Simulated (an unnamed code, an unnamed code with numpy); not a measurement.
# MgPbO2 (invented, CuAu-ordered zincblende type): photoexcited carriers and the lattice, part 2 of 2

Wanted: the softening of MgPbO2 (invented, CuAu-ordered zincblende type) under strong photoexcitation. The cell was relaxed beforehand at this level; its volume lies 20.3 % over that of the starting entry.

unnamed code; DFT PBE, scalar-relativistic, plane waves, PAW.

So far. Step 3 (Self-consistent run, excited electrons 0 e/cell): At this level the gap is 0.83 eV on the k-mesh of the self-consistent run, which can miss the band edges. The relaxed cell has a = 3.567, c = 5.275 Å (conventional setting).

## (7) Self-consistent run, excited carriers

File input.yaml:

```yaml
crystal:
  lattice:
    - [3.5673022591, 0.0, 0.0]
    - [0.0, 3.5673022591, 0.0]
    - [0.0, 0.0, 5.2748383919]
  atoms:
    - { symbol: Mg, position: [0.0, 0.0, 0.0] }
    - { symbol: Pb, position: [0.5, 0.5, 0.5] }
    - { symbol: O, position: [0.0, 0.5, 0.1903617494] }
    - { symbol: O, position: [0.5, 0.0, 0.8096382506] }
kpoints:
  mp_grid: { grid: [10, 10, 6] }
hamiltonian:
  xc: pbe
scf:
  occupations: { method: fermi_dirac, width: 0.05, conduction_electrons: 0.16 }
  n_extra_bands: 10
output:
  forces: true
  stress: true
  eigenvalues: true
  populations: true
```

Run with:

```console
$ dft run input.yaml --threads 4 --pin off --max-ram 8192MiB --backend cpu --events-out ev --progress --plain --runs-dir out
```

Numbers of over 12 decimals in the logs are rounded to 6 here.

Log:

```text
[...]
Crystal: 4 atoms, lattice volume = 67.126 Å³
Basis set: ecut = 420 eV, 1293 PW (Γ), exchange–correlation on 48×48×72 points (8 copies of the dense FFT grid, shifted against one another)
Bands: 29, of which v1, the nominal top of the filled ones, is band 18 counted from 1 (17 counted from 0)
Symmetry: 8 space group operations
[...]
k-points: 84 of 600 (time reversal used)
[...]
k-point 2: bands = [... 14 lower, 4.6014, 5.2610, 5.2610, 6.3969, 9.0998, 13.0924, 13.5822, 13.5822, ... 7 higher]
  k-point 83: bands = [... 14 lower, 3.8926, 3.8926, 4.3460, 7.6966, 9.9183, 9.9183, 13.3187, 14.5960, ... 7 higher]
--- Löwdin populations: 4 sites ---
  site symbol       q [e]
     0     Mg      8.4508
     1     Pb     13.2778
     2      O      7.0322
     3      O      7.0322
  spilling = 0.005750 (of n_electrons = 36.000000)
[key lines of the parts left out:]
SCF converged after 10 iterations
Free energy (F): -14966.439802 eV
Fermi energy:    8.089024 (holes 7.225756, electrons 8.952291) eV
P = ⅓ Tr σ = -0.5143 GPa (-5.143 kbar)
```

Wall time 4.5 s (4 threads of Arm Neoverse V2, shared host); peak memory 0.46 GiB; 17 s of CPU time.

## (8) Phonons, excited electrons 0.16 e/cell

input.yaml, as its differences from that of step 7:

```diff
@@ -18,5 +18,5 @@
 output:
-  forces: true
-  stress: true
   eigenvalues: true
-  populations: true
+phonons:
+  method: fd
+  supercell: [1, 1, 1]
```

Log:

```text
[...]
Crystal: 4 atoms, lattice volume = 67.126 Å³
Basis set: ecut = 420 eV, 1293 PW (Γ), exchange–correlation on 48×48×72 points (8 copies of the dense FFT grid, shifted against one another)
Bands: 29, of which v1, the nominal top of the filled ones, is band 18 counted from 1 (17 counted from 0)
Symmetry: 8 space group operations
k-points: 84 of 600 (time reversal used)
[...]
k-point 2: bands = [... 14 lower, 4.6013, 5.2610, 5.2610, 6.3969, 9.0998, 13.0925, 13.5822, 13.5822, ... 7 higher]
  k-point 83: bands = [... 14 lower, 3.8926, 3.8926, 4.3460, 7.6966, 9.9183, 9.9183, 13.3188, 14.5961, ... 7 higher]
[...]
ASR residual: 8.947e-4 → 0.000e0 eV/Å²; symmetrization residual: 5.482e-4 eV/Å²
  largest component of a force at the reference: 7.0e-2 eV/Å
  ASR residual per site (eV/Å²): 3.04e-4 8.95e-4 3.31e-4 3.31e-4
[...]
[key lines of the parts left out:]
SCF converged after 14 iterations
Free energy (F): -14966.439802 eV
Fermi energy:    8.089034 (holes 7.225754, electrons 8.952315) eV
```

Wall time 39 s (4 threads); peak memory 0.83 GiB.

## (9) Self-consistent run, excited carriers

input.yaml, the sections that differ from step 8:

```yaml
scf:
  occupations: { method: fermi_dirac, width: 0.05, conduction_electrons: 0.4 }
  n_extra_bands: 10
output:
  forces: true
  stress: true
  eigenvalues: true
  populations: true
# crystal, kpoints, hamiltonian: as in step 8
# phonons: removed
```

Log:

```text
[...]
Crystal: 4 atoms, lattice volume = 67.126 Å³
Basis set: ecut = 420 eV, 1293 PW (Γ), exchange–correlation on 48×48×72 points (8 copies of the dense FFT grid, shifted against one another)
Bands: 29, of which v1, the nominal top of the filled ones, is band 18 counted from 1 (17 counted from 0)
Symmetry: 8 space group operations
[...]
k-points: 84 of 600 (time reversal used)
[...]
k-point 2: bands = [... 14 lower, 4.4761, 5.0939, 5.0939, 6.2819, 9.0325, 13.0631, 13.6034, 13.6034, ... 7 higher]
  k-point 83: bands = [... 14 lower, 3.8047, 3.8047, 4.2482, 7.5418, 9.8959, 9.8959, 13.3106, 14.5427, ... 7 higher]
--- Löwdin populations: 4 sites ---
  site symbol       q [e]
     0     Mg      8.4500
     1     Pb     13.3274
     2      O      7.0080
     3      O      7.0080
  spilling = 0.005734 (of n_electrons = 36.000000)
[key lines of the parts left out:]
SCF converged after 10 iterations
Free energy (F): -14965.974114 eV
Fermi energy:    8.007462 (holes 6.945049, electrons 9.069876) eV
P = ⅓ Tr σ = -0.9203 GPa (-9.203 kbar)
```

The job ended after 4.5 s (4 threads; peak memory 0.46 GiB; 17 s of CPU time).

The largest force, 0.22 eV/Å, shows that the atoms would still move at this level, mesh and basis.

## (10) Phonons, excited electrons 0.4 e/cell

input.yaml, as its differences from that of step 9:

```diff
@@ -18,5 +18,5 @@
 output:
-  forces: true
-  stress: true
   eigenvalues: true
-  populations: true
+phonons:
+  method: fd
+  supercell: [1, 1, 1]
```

Log:

```text
[...]
Crystal: 4 atoms, lattice volume = 67.126 Å³
Basis set: ecut = 420 eV, 1293 PW (Γ), exchange–correlation on 48×48×72 points (8 copies of the dense FFT grid, shifted against one another)
Bands: 29, of which v1, the nominal top of the filled ones, is band 18 counted from 1 (17 counted from 0)
Symmetry: 8 space group operations
k-points: 84 of 600 (time reversal used)
[...]
k-point 2: bands = [... 14 lower, 4.4760, 5.0939, 5.0939, 6.2818, 9.0325, 13.0632, 13.6034, 13.6034, ... 7 higher]
  k-point 83: bands = [... 14 lower, 3.8047, 3.8047, 4.2481, 7.5418, 9.8959, 9.8959, 13.3106, 14.5427, ... 7 higher]
[...]
ASR residual: 2.712e-4 → 0.000e0 eV/Å²; symmetrization residual: 3.234e-4 eV/Å²
  largest component of a force at the reference: 2.2e-1 eV/Å
  ASR residual per site (eV/Å²): 2.42e-4 4.77e-5 2.71e-4 2.71e-4
[...]
[key lines of the parts left out:]
SCF converged after 14 iterations
Free energy (F): -14965.974114 eV
Fermi energy:    8.007439 (holes 6.945015, electrons 9.069863) eV
```

The job ended after 43 s (4 threads; peak memory 0.83 GiB).

## (11) The series

This step: DFT PBE, scalar-relativistic, plane waves, PAW (unnamed code with numpy post-processing).

At the cell of the ground state; adiabatic phonons, no LO-TO term. Series, by row:

```
x electrons a cell held in the conduction bands (e/cell)  carriers (cm^-3)  pressure change (GPa)  gap between the band sets (eV)  Fermi level - valence top (eV)  largest force component (eV/Å)  highest Γ mode (cm⁻¹)  lowest optical Γ mode (cm⁻¹)  lowest mode off Γ (cm⁻¹)
                                                       0                 0                      0                           0.826                               -                           0.001                  431.5                         140.6                         -
                                                    0.04           5.96e20                 -0.184                          0.8449                               -                          0.0082                  422.1                         140.5                         -
                                                    0.16           2.38e21                  -0.51                          0.8937                               -                          0.0699                  424.9                          33.4                         -
                                                     0.4           5.96e21                 -0.916                          0.9863                               -                          0.2186                  433.2                          15.3                         -
```

Table of frequency by x electrons a cell held in the conduction bands:

```csv
x electrons a cell held in the conduction bands (e/cell),highest Γ mode (cm⁻¹),lowest optical Γ mode (cm⁻¹)
0.000,432,141
0.040,422,140
0.160,425,33.4
0.400,433,15.3
```

## (12) Results

- x electrons a cell held in the conduction bands (e/cell), first and last: 0 and 0.4
- carriers (cm^-3), first and last: 0 and 5.96e21
- pressure change (GPa), first and last: 0 and -0.916
- gap between the band sets (eV), first and last: 0.826 and 0.9863
- largest force component (eV/Å), first and last: 0.001 and 0.2186
- highest Γ mode (cm⁻¹), first and last: 431.5 and 433.2
- lowest optical Γ mode (cm⁻¹), first and last: 140.6 and 15.3

With 0.4 excited electrons a cell the highest zone-centre frequency rises by 0.4 %. The highest zone-centre frequency stays near 432 cm⁻¹. At the last point the carriers lower the mean pressure on the clamped cell by 0.9 GPa. Frequencies are ranked by size, not followed by pattern, so where modes cross a single mode can soften far more than these figures show. In the members of the series only the zone centre was solved for the phonons. The ions stay at their ground-state places. The gap column is the Kohn–Sham value and leaves out the change in screened exchange among the carriers. Electrons and holes keep separate Fermi levels, as after a light pulse and before recombination. Spin–orbit coupling is left out, which can shift and split bands of the heavier elements. The structure was built on a prototype and is not known to exist; its stability against other structures was not tested.

[Launcher and loader lines and one remark on files are left out of these logs.]

[Logs are printed without paths, hosts, clocks, repeated set-up lines and the standing remarks that a program may print on its own settings, such as how far it seeks lower states.]

[Hosts, paths, dates, database ids (printed as entryN), source tags and the programs' standing remarks are cut or masked in the printed files.]
